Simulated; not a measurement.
# CoFe/ZnS/CoFe: conductance against the thickness of the layer, part 6 of 9

Wanted: T(E), the conductance and its decay constant for CoFe/ZnS/CoFe. Both electrodes are CoFe B2(001) sqrt2 x sqrt2; the barrier is ZnS zinc blende(001) (Zn and S faces). In the first transport cell, after relaxation, the nearest pair of electrode and barrier is Co–Zn at 2.52 Å, at a slant, at the lower face and Co–S at 2.34 Å, at a slant, at the upper one. All share a net of side 4.016 Å, which strains the lower electrode by +0.0 % and the barrier by +4.2 %, against typed lattice constants near PBE's. The first steps treat the bulk electrodes alone.

PBE DFT, plane waves, PAW files (the session's first sound run).

So far, conductance g0 of the junction (G₀): step 7 (conductance, 58 atoms) 0.0403.

The structure was built from a prototype and need not be the compound's stable phase.

## 8. Antiparallel alignment, 58 atoms, alignment antiparallel

Level of this step: PBE DFT, plane waves, PAW files; ballistic transmission by layer matching between semi-infinite leads.

The antiparallel state for this cell.

Input file input.yaml:

```yaml
crystal:
  lattice:
    - [4.016, 0.0, 0.0]
    - [0.0, 4.016, 0.0]
    - [0.0, 0.0, 57.4301814162]
  atoms:
    - { symbol: Co, position: [0.0, 0.0, 0.1218871302], spin: 1.7 }
    - { symbol: Co, position: [0.5, 0.5, 0.1218871302], spin: 1.7 }
    - { symbol: Fe, position: [0.5, 0.0, 0.1466947942], spin: 2.4 }
    - { symbol: Fe, position: [0.0, 0.5, 0.1466947942], spin: 2.4 }
    - { symbol: Co, position: [0.0, 0.0, 0.1715024581], spin: 1.7 }
    - { symbol: Co, position: [0.5, 0.5, 0.1715024581], spin: 1.7 }
    - { symbol: Fe, position: [0.5, 0.0, 0.196310122], spin: 2.4 }
    - { symbol: Fe, position: [0.0, 0.5, 0.196310122], spin: 2.4 }
    - { symbol: Co, position: [0.0, 0.0, 0.221117786], spin: 1.7 }
    - { symbol: Co, position: [0.5, 0.5, 0.221117786], spin: 1.7 }
    - { symbol: Fe, position: [0.5, 0.0, 0.2459254499], spin: 2.4 }
    - { symbol: Fe, position: [0.0, 0.5, 0.2459254499], spin: 2.4 }
    - { symbol: Co, position: [0.0, 0.0, 0.2707331139], spin: 1.7 }
    - { symbol: Co, position: [0.5, 0.5, 0.2707331139], spin: 1.7 }
    - { symbol: Fe, position: [0.5, 0.0, 0.2955407778], spin: 2.4 }
    - { symbol: Fe, position: [0.0, 0.5, 0.2955407778], spin: 2.4 }
    - { symbol: Co, position: [0.0, 0.0, 0.3203484418], spin: 1.7 }
    - { symbol: Co, position: [0.5, 0.5, 0.3203484418], spin: 1.7 }
    - { symbol: Fe, position: [0.5, 0.0, 0.3451561057], spin: 2.4 }
    - { symbol: Fe, position: [0.0, 0.5, 0.3451561057], spin: 2.4 }
    - { symbol: Co, position: [0.0, 0.0, 0.3699637697], spin: 1.7 }
    - { symbol: Co, position: [0.5, 0.5, 0.3699637697], spin: 1.7 }
    - { symbol: Fe, position: [0.5, 0.0, 0.3947714336], spin: 2.4 }
    - { symbol: Fe, position: [0.0, 0.5, 0.3947714336], spin: 2.4 }
    - { symbol: Co, position: [0.0, 0.0, 0.4176751658], spin: 1.7 }
    - { symbol: Co, position: [0.5, 0.5, 0.4161951925], spin: 1.7 }
    - { symbol: Zn, position: [0.5, 0.0, 0.4442907021] }
    - { symbol: S, position: [0.0, 0.0, 0.4682906401] }
    - { symbol: Zn, position: [0.0, 0.5, 0.4903044116] }
    - { symbol: S, position: [0.5, 0.5, 0.5132691376] }
    - { symbol: Zn, position: [0.5, 0.0, 0.5349353652] }
    - { symbol: S, position: [0.0, 0.0, 0.5599476281] }
    - { symbol: Co, position: [0.5, 0.0, 0.5809696274], spin: -1.7 }
    - { symbol: Co, position: [0.0, 0.5, 0.5815089181], spin: -1.7 }
    - { symbol: Fe, position: [0.0, 0.0, 0.6052285664], spin: -2.4 }
    - { symbol: Fe, position: [0.5, 0.5, 0.6052285664], spin: -2.4 }
    - { symbol: Co, position: [0.5, 0.0, 0.6300362303], spin: -1.7 }
    - { symbol: Co, position: [0.0, 0.5, 0.6300362303], spin: -1.7 }
    - { symbol: Fe, position: [0.0, 0.0, 0.6548438943], spin: -2.4 }
    - { symbol: Fe, position: [0.5, 0.5, 0.6548438943], spin: -2.4 }
    - { symbol: Co, position: [0.5, 0.0, 0.6796515582], spin: -1.7 }
    - { symbol: Co, position: [0.0, 0.5, 0.6796515582], spin: -1.7 }
    - { symbol: Fe, position: [0.0, 0.0, 0.7044592222], spin: -2.4 }
    - { symbol: Fe, position: [0.5, 0.5, 0.7044592222], spin: -2.4 }
    - { symbol: Co, position: [0.5, 0.0, 0.7292668861], spin: -1.7 }
    - { symbol: Co, position: [0.0, 0.5, 0.7292668861], spin: -1.7 }
    - { symbol: Fe, position: [0.0, 0.0, 0.7540745501], spin: -2.4 }
    - { symbol: Fe, position: [0.5, 0.5, 0.7540745501], spin: -2.4 }
    - { symbol: Co, position: [0.5, 0.0, 0.778882214], spin: -1.7 }
    - { symbol: Co, position: [0.0, 0.5, 0.778882214], spin: -1.7 }
    - { symbol: Fe, position: [0.0, 0.0, 0.803689878], spin: -2.4 }
    - { symbol: Fe, position: [0.5, 0.5, 0.803689878], spin: -2.4 }
    - { symbol: Co, position: [0.5, 0.0, 0.8284975419], spin: -1.7 }
    - { symbol: Co, position: [0.0, 0.5, 0.8284975419], spin: -1.7 }
    - { symbol: Fe, position: [0.0, 0.0, 0.8533052058], spin: -2.4 }
    - { symbol: Fe, position: [0.5, 0.5, 0.8533052058], spin: -2.4 }
    - { symbol: Co, position: [0.5, 0.0, 0.8781128698], spin: -1.7 }
    - { symbol: Co, position: [0.0, 0.5, 0.8781128698], spin: -1.7 }
magnetization:
  spin_polarized: true
kpoints:
  mp_grid: { grid: [8, 8, 1] }
scf:
  occupations: { method: fermi_dirac, width: 0.1 }
  max_iter: 150
hamiltonian:
  xc: pbe
output:
  transmission:
    kmesh: [20, 20]
    e_range: [-0.26, 0.27]
    de: 0.0375
    leads: [[10, 14], [44, 48]]
```

Launch:

```
> dft run input.yaml --threads 8 --pin off --max-ram 40960MiB --backend cuda --events-out ev --progress --plain --runs-dir out
```

Numbers of over 12 decimals in the logs are rounded to 6 here.

Output:

```text
[...]
Crystal: 58 atoms, lattice volume = 926.249 Å³
Basis set: ecut = 420 eV, 18111 PW (Γ)
Bands: 612, of which v1, the nominal top of the filled ones, is band 457 counted from 1 (456 counted from 0)
Symmetry: 4 space group operations
[...]
k-points: 25 of 64
[...]
Starting moments: Σ|m| = 105.2 μB on 52 of 58 sites
[...]
SCF iter   1: F=—  HF=-263714.630753 eV  |F-HF|=—  |Δ(HF+E_count)|=         —  Δρ=6.87e-2 (↑6.87e-2 ↓6.79e-2)  dr2=2.18e2  dr2_m=2.61e1  M=-0.082 μB ∫|m|=118.718 μB  β_m=0.30  ethr=3.10e-3  ⟨swp⟩=6.2  Hψ=125616  notcnv=0  defer=2739
[...]
SCF iter   6: F=—  HF=-263727.241555 eV  |F-HF|=—  |Δ(HF+E_count)|=   5.57e-2  Δρ=1.88e-3 (↑1.88e-3 ↓1.81e-3)  dr2=2.10e-1  dr2_m=1.78e-2  M=-0.233 μB ∫|m|=121.183 μB  β_m=0.69  ethr=6.72e-5  ⟨swp⟩=2.0  Hψ=51437  notcnv=0  defer=3671
[...]
SCF iter  14: F=—  HF=-263727.319263 eV  |F-HF|=—  |Δ(HF+E_count)|=   1.15e-6  Δρ=5.02e-6 (↑4.82e-6 ↓5.02e-6)  dr2=7.63e-7  dr2_m=4.77e-8  M=-0.233 μB ∫|m|=121.235 μB  β_m=0.46  ethr=2.26e-10  ⟨swp⟩=2.1  Hψ=51441  notcnv=0  defer=3673
[...]
SCF 1 converged in 16 iterations: F = -263727.319263 eV  dr2 = 2.79e-8
[...]
SCF converged after 16 iterations
[...]
--- Transmission ---
  basis      : 145 plane waves across, 46 finite elements along
  points     : 121, standing for a mesh of 20 x 20
  on the GPU : 121 up, 121 down of these points
[...]
filled         : 49.0 meV under the level at which it is neutral
    channels       : 2.187500e0 up, 1.502500e0 down
[...]
slowest decay  : 0.0186 /Å at (0.0500, 0.3000)
[...]
filled         : 50.3 meV under the level at which it is neutral
    channels       : 1.502500e0 up, 2.187500e0 down
[...]
slowest decay  : 0.0382 /Å at (0.0500, 0.3000)
  junction   : crystal 0 to crystal 1, 16.26 to 41.17 Å
    transmission   : 1.962298e-2 up, 2.567272e-2 down
[...]
resistance     : 9.7087e-2 Ω µm² beyond half of each lead's own
```

Wall time 4.6 min (1 × NVIDIA GB200 with 8 threads of Arm Neoverse V2, shared host); peak memory 3 GiB; 30 min of CPU time.

Numbers from this step:

```
free energy                                   : -263727.3193 eV
magnetization                                 : -0.2334 μB
transmission at the Fermi level, spin up      : 0.01962
transmission at the Fermi level, spin down    : 0.02567
junction conductance                          : 1.02e13 S/m²
error estimates by source, in the log's order : 2.9, 1.9, 43.5, 78.7, 10.4 %
resistance-area product beyond the leads      : 0.09709 Ω um²
```

Each spin. Transmission, zone mean against energy, zero at the Fermi level:

```
energy (eV)  transmission, up  transmission, down
     -0.260           0.00444             0.00106
     -0.223            0.0160             0.00331
     -0.185           0.00234             0.00576
     -0.147            0.0137             0.00796
     -0.110            0.0397             0.00807
     -0.072            0.0420             0.00954
     -0.035            0.0310             0.00916
      0.003            0.0196              0.0257
      0.040            0.0164              0.0294
      0.077            0.0117              0.0215
      0.115           0.00985              0.0210
      0.152           0.00847              0.0188
      0.190            0.0103              0.0413
      0.228            0.0118              0.0176
      0.265            0.0138              0.0125
```

Each spin. Table of open channels, zone mean by energy, zero at the Fermi level:

```csv
energy (eV),"lower lead, up","upper lead, up","lower lead, down","upper lead, down"
-0.260,1.99,0.608,0.608,1.99
-0.223,1.99,0.632,0.627,1.99
-0.185,2.01,0.698,0.698,2.01
-0.147,2.06,0.868,0.868,2.06
-0.110,2.09,0.993,1.00,2.09
-0.072,2.12,1.08,1.08,2.12
-0.035,2.21,1.19,1.19,2.21
0.003,2.19,1.50,1.50,2.19
0.040,2.19,1.76,1.76,2.19
0.077,2.23,2.08,2.08,2.23
0.115,2.20,2.47,2.49,2.20
0.152,2.22,2.78,2.81,2.22
0.190,2.30,3.52,3.47,2.30
0.228,2.34,3.72,3.74,2.34
0.265,2.30,3.92,3.94,2.30
```

Transmission over k1 and k2. At 0.0025 eV from the Fermi level, spin up; zeros and values more than six decades under the largest are shown at that floor.

log10 of the mean of each cell; the least values stand at a floor. Values, 12 rows by 16 columns:
```
-2.5 -2.3 -2.2 -2.6 -3.1 -3.5 -3.9 -6.5 -6.5 -6.5 -3.8 -3.5 -2.9 -2.5 -2.2 -2.3
-2.5 -2.3 -2.3 -2.6 -3.5 -4.7 -6.5 -6.5 -6.5 -6.5 -6.5 -4.5 -3.2 -2.5 -2.3 -2.3
-3.1 -3.1 -3.1 -3.4 -6.5 -3.9 -3.6 -3.8 -4.5 -3.8 -3.6 -4.2 -4.3 -3.3 -3.1 -3.0
-3.4 -3.6 -4.3 -6.5 -3.0 -2.8 -2.2 -1.6 -2.2 -1.7 -2.3 -2.7 -3.2 -6.5 -4.1 -3.5
-5.1 -4.6 -6.5 -6.5 -1.8 -1.3 -0.8 -0.7 -1.0 -0.7 -0.9 -1.4 -2.0 -6.5 -6.5 -4.5
-6.5 -6.5 -6.5 -6.5 -1.6 -1.1 -0.9 -0.8 -0.9 -0.8 -1.0 -1.2 -1.8 -6.5 -6.5 -6.5
-6.5 -6.5 -6.5 -6.5 -1.4 -0.9 -0.6 -0.5 -0.7 -0.5 -0.7 -1.0 -1.6 -6.5 -6.5 -6.5
-3.8 -3.8 -4.8 -6.5 -2.8 -2.1 -1.4 -1.1 -1.7 -1.1 -1.5 -2.3 -2.9 -6.5 -4.6 -3.7
-3.4 -3.5 -3.8 -4.8 -3.7 -3.0 -3.2 -2.9 -3.5 -3.0 -3.1 -3.0 -6.5 -4.5 -3.7 -3.5
-2.6 -2.5 -2.5 -2.7 -4.0 -6.5 -6.5 -6.5 -6.5 -6.5 -6.5 -6.5 -3.4 -2.6 -2.5 -2.5
-2.4 -2.3 -2.2 -2.7 -3.1 -3.8 -4.4 -6.5 -6.5 -6.5 -4.2 -3.8 -3.0 -2.5 -2.2 -2.3
-2.7 -2.4 -2.4 -2.5 -3.1 -3.5 -4.1 -6.5 -6.5 -6.5 -3.9 -3.4 -2.9 -2.5 -2.4 -2.4
```
Columns: k1 (b1) from -0.5 to 0.45; rows upwards: k2 (b2) from -0.5 to 0.45.

Transmission over k1 and k2. At 0.0025 eV from the Fermi level, spin dn; zeros and values more than six decades under the largest are shown at that floor.

log10 of the mean of each cell; the least values stand at a floor. Values, 12 rows by 16 columns:
```
-2.4 -2.5 -3.3 -3.1 -3.0 -3.3 -4.1 -6.3 -6.3 -6.3 -3.9 -3.3 -3.0 -3.2 -3.2 -2.4
-2.6 -2.9 -3.3 -3.1 -3.4 -4.2 -6.3 -6.3 -6.3 -6.3 -6.3 -4.1 -3.2 -3.2 -3.3 -2.8
-2.7 -3.0 -3.4 -3.7 -6.3 -4.5 -3.3 -3.4 -4.2 -3.3 -3.4 -4.8 -4.5 -3.6 -3.4 -2.9
-3.0 -3.0 -4.4 -6.3 -1.6 -0.8 -1.1 -0.9 -1.5 -1.0 -1.0 -0.9 -3.6 -6.3 -4.2 -2.9
-3.9 -3.5 -6.3 -6.3 -0.8 -0.9 -0.9 -0.9 -1.6 -0.8 -0.9 -0.9 -0.9 -6.3 -6.3 -3.3
-6.3 -6.3 -6.3 -6.3 -1.3 -0.8 -1.3 -1.3 -1.9 -1.3 -1.2 -0.7 -2.5 -6.3 -6.3 -6.3
-6.3 -6.3 -6.3 -6.3 -0.8 -0.6 -0.8 -1.1 -1.8 -1.0 -0.8 -0.5 -1.0 -6.3 -6.3 -6.3
-3.2 -3.0 -4.9 -6.3 -1.2 -1.1 -1.2 -0.7 -1.3 -0.8 -1.2 -1.1 -1.4 -6.3 -4.7 -2.8
-3.1 -3.3 -3.6 -4.4 -1.9 -1.1 -1.4 -2.6 -3.2 -2.7 -1.2 -1.1 -6.3 -4.1 -3.5 -3.2
-2.5 -2.8 -3.4 -3.2 -3.8 -6.3 -6.3 -6.3 -6.3 -6.3 -6.3 -6.3 -3.5 -3.2 -3.4 -2.8
-2.5 -2.8 -3.3 -3.2 -3.1 -3.5 -4.5 -6.3 -6.3 -6.3 -4.4 -3.4 -3.0 -3.2 -3.2 -2.7
-2.5 -2.3 -3.1 -3.0 -3.0 -3.3 -4.2 -6.3 -6.3 -6.3 -4.1 -3.2 -2.9 -3.1 -3.0 -2.2
```
Columns: k1 (b1) from -0.5 to 0.45; rows upwards: k2 (b2) from -0.5 to 0.45.

G = 1.0e13 S/m² (1/G = 0.0983 Ω µm²), 0.53 times the parallel value. The largest error estimate is 79 %, from the leads' potential steps. In the worse lead the potential repeats within 27 meV, which the program flags as too much for a lead, so G carries that doubt.

## 9. Conductance on a fine mesh, atomic planes in the barrier 8, gap between the electrodes 12 Å

System of this step: CoFe/ZnS/CoFe. The cell holds 60 atoms: 28 Co, 24 Fe, 4 Zn and 4 S. Cell: a = 4.016 Å, b = 4.016 Å, c = 59.993 Å, α = 90.0°, β = 90.0°, γ = 90.0°. Regions: left electrode, 26 atoms (14 Co and 12 Fe); barrier, 8 atoms (4 Zn and 4 S); right electrode, 26 atoms (14 Co and 12 Fe). Vacuum lies along c.

Barrier layers are added or taken out in the middle, and the relaxed faces stay.

Input file input.yaml:

```yaml
crystal:
  lattice:
    - [4.016, 0.0, 0.0]
    - [0.0, 4.016, 0.0]
    - [0.0, 0.0, 59.9933451781]
  atoms:
    - { symbol: Co, position: [0.0, 0.0, 0.116679608], spin: 1.7 }
    - { symbol: Co, position: [0.5, 0.5, 0.116679608], spin: 1.7 }
    - { symbol: Fe, position: [0.5, 0.0, 0.140427386], spin: 2.4 }
    - { symbol: Fe, position: [0.0, 0.5, 0.140427386], spin: 2.4 }
    - { symbol: Co, position: [0.0, 0.0, 0.164175164], spin: 1.7 }
    - { symbol: Co, position: [0.5, 0.5, 0.164175164], spin: 1.7 }
    - { symbol: Fe, position: [0.5, 0.0, 0.1879229419], spin: 2.4 }
    - { symbol: Fe, position: [0.0, 0.5, 0.1879229419], spin: 2.4 }
    - { symbol: Co, position: [0.0, 0.0, 0.2116707199], spin: 1.7 }
    - { symbol: Co, position: [0.5, 0.5, 0.2116707199], spin: 1.7 }
    - { symbol: Fe, position: [0.5, 0.0, 0.2354184979], spin: 2.4 }
    - { symbol: Fe, position: [0.0, 0.5, 0.2354184979], spin: 2.4 }
    - { symbol: Co, position: [0.0, 0.0, 0.2591662759], spin: 1.7 }
    - { symbol: Co, position: [0.5, 0.5, 0.2591662759], spin: 1.7 }
    - { symbol: Fe, position: [0.5, 0.0, 0.2829140538], spin: 2.4 }
    - { symbol: Fe, position: [0.0, 0.5, 0.2829140538], spin: 2.4 }
    - { symbol: Co, position: [0.0, 0.0, 0.3066618318], spin: 1.7 }
    - { symbol: Co, position: [0.5, 0.5, 0.3066618318], spin: 1.7 }
    - { symbol: Fe, position: [0.5, 0.0, 0.3304096098], spin: 2.4 }
    - { symbol: Fe, position: [0.0, 0.5, 0.3304096098], spin: 2.4 }
    - { symbol: Co, position: [0.0, 0.0, 0.3541573877], spin: 1.7 }
    - { symbol: Co, position: [0.5, 0.5, 0.3541573877], spin: 1.7 }
    - { symbol: Fe, position: [0.5, 0.0, 0.3779051657], spin: 2.4 }
    - { symbol: Fe, position: [0.0, 0.5, 0.3779051657], spin: 2.4 }
    - { symbol: Co, position: [0.0, 0.0, 0.3998303557], spin: 1.7 }
    - { symbol: Co, position: [0.5, 0.5, 0.398413613], spin: 1.7 }
    - { symbol: Zn, position: [0.5, 0.0, 0.4253087663] }
    - { symbol: S, position: [0.0, 0.0, 0.4482833277] }
    - { symbol: Zn, position: [0.0, 0.5, 0.4693565799] }
    - { symbol: S, position: [0.5, 0.5, 0.4913401578] }
    - { symbol: Zn, position: [0.5, 0.0, 0.5120807146] }
    - { symbol: S, position: [0.0, 0.0, 0.5340642925] }
    - { symbol: Zn, position: [0.0, 0.5, 0.5548048493] }
    - { symbol: S, position: [0.5, 0.5, 0.5787484849] }
    - { symbol: Co, position: [0.0, 0.5, 0.5988723375], spin: 1.7 }
    - { symbol: Co, position: [0.5, 0.0, 0.5993885875], spin: 1.7 }
    - { symbol: Fe, position: [0.5, 0.5, 0.6220948343], spin: 2.4 }
    - { symbol: Fe, position: [0.0, 0.0, 0.6220948343], spin: 2.4 }
    - { symbol: Co, position: [0.0, 0.5, 0.6458426123], spin: 1.7 }
    - { symbol: Co, position: [0.5, 0.0, 0.6458426123], spin: 1.7 }
    - { symbol: Fe, position: [0.5, 0.5, 0.6695903902], spin: 2.4 }
    - { symbol: Fe, position: [0.0, 0.0, 0.6695903902], spin: 2.4 }
    - { symbol: Co, position: [0.0, 0.5, 0.6933381682], spin: 1.7 }
    - { symbol: Co, position: [0.5, 0.0, 0.6933381682], spin: 1.7 }
    - { symbol: Fe, position: [0.5, 0.5, 0.7170859462], spin: 2.4 }
    - { symbol: Fe, position: [0.0, 0.0, 0.7170859462], spin: 2.4 }
    - { symbol: Co, position: [0.0, 0.5, 0.7408337241], spin: 1.7 }
    - { symbol: Co, position: [0.5, 0.0, 0.7408337241], spin: 1.7 }
    - { symbol: Fe, position: [0.5, 0.5, 0.7645815021], spin: 2.4 }
    - { symbol: Fe, position: [0.0, 0.0, 0.7645815021], spin: 2.4 }
    - { symbol: Co, position: [0.0, 0.5, 0.7883292801], spin: 1.7 }
    - { symbol: Co, position: [0.5, 0.0, 0.7883292801], spin: 1.7 }
    - { symbol: Fe, position: [0.5, 0.5, 0.8120770581], spin: 2.4 }
    - { symbol: Fe, position: [0.0, 0.0, 0.8120770581], spin: 2.4 }
    - { symbol: Co, position: [0.0, 0.5, 0.835824836], spin: 1.7 }
    - { symbol: Co, position: [0.5, 0.0, 0.835824836], spin: 1.7 }
    - { symbol: Fe, position: [0.5, 0.5, 0.859572614], spin: 2.4 }
    - { symbol: Fe, position: [0.0, 0.0, 0.859572614], spin: 2.4 }
    - { symbol: Co, position: [0.0, 0.5, 0.883320392], spin: 1.7 }
    - { symbol: Co, position: [0.5, 0.0, 0.883320392], spin: 1.7 }
magnetization:
  spin_polarized: true
kpoints:
  mp_grid: { grid: [8, 8, 1] }
scf:
  occupations: { method: fermi_dirac, width: 0.1 }
  max_iter: 150
hamiltonian:
  xc: pbe
output:
  transmission:
    kmesh: [20, 20]
    e_range: [-0.26, 0.27]
    de: 0.0375
    leads: [[10, 14], [46, 50]]
```

Output:

```text
[...]
Crystal: 60 atoms, lattice volume = 967.588 Å³
Basis set: ecut = 420 eV, 18905 PW (Γ)
Bands: 623, of which v1, the nominal top of the filled ones, is band 466 counted from 1 (465 counted from 0)
Symmetry: 4 space group operations
[...]
k-points: 25 of 64
[...]
Starting moments: Σ|m| = 105.2 μB on 52 of 60 sites
[...]
filled         : 49.1 meV under the level at which it is neutral
    channels       : 2.187500e0 up, 1.502500e0 down
[...]
slowest decay  : 0.0196 /Å at (0.0500, 0.3000)
[...]
filled         : 50.1 meV under the level at which it is neutral
    channels       : 2.187500e0 up, 1.502500e0 down
[...]
slowest decay  : 0.0380 /Å at (0.0500, 0.3000)
  junction   : crystal 0 to crystal 1, 16.26 to 43.74 Å
    transmission   : 2.295562e-2 up, 9.874993e-3 down
[...]
resistance     : 1.4672e-1 Ω µm² beyond half of each lead's own
[key lines of the parts left out:]
SCF converged after 17 iterations
```

Elapsed: 4.7 min, on 1 × NVIDIA GB200 with 8 threads; peak memory 3.1 GiB; 30 min of CPU time.

Each spin. Table of transmission, zone mean by energy, zero at the Fermi level:

```csv
energy (eV),"transmission, up","transmission, down"
-0.260,0.0198,7.6e-5
-0.223,0.0202,1.1e-4
-0.185,0.0200,2.7e-4
-0.147,0.0204,0.0109
-0.110,0.0208,0.0105
-0.072,0.0214,0.0174
-0.035,0.0222,0.00277
0.003,0.0230,0.00988
0.040,0.0238,0.00228
0.077,0.0245,0.00103
0.115,0.0252,0.00151
0.152,0.0263,0.00202
0.190,0.0277,0.00335
0.228,0.0289,0.00359
0.265,0.0303,0.00120
```

G = 6.8e12 S/m² (1/G = 0.148 Ω µm²), 0.35 times the step before of this kind. The largest error estimate is 24 %, from the leads' potential steps. In the worse lead the potential repeats within 27 meV, which the program flags as too much for a lead, so G carries that doubt.

[end of part 6 of 9]

[Logs are printed without paths, hosts, clocks, repeated set-up lines and the standing remarks that a program may print on its own settings, such as how far it seeks lower states.]

[Hosts, paths, dates, database ids (printed as entryN), source tags and the programs' standing remarks are cut or masked in the printed files.]
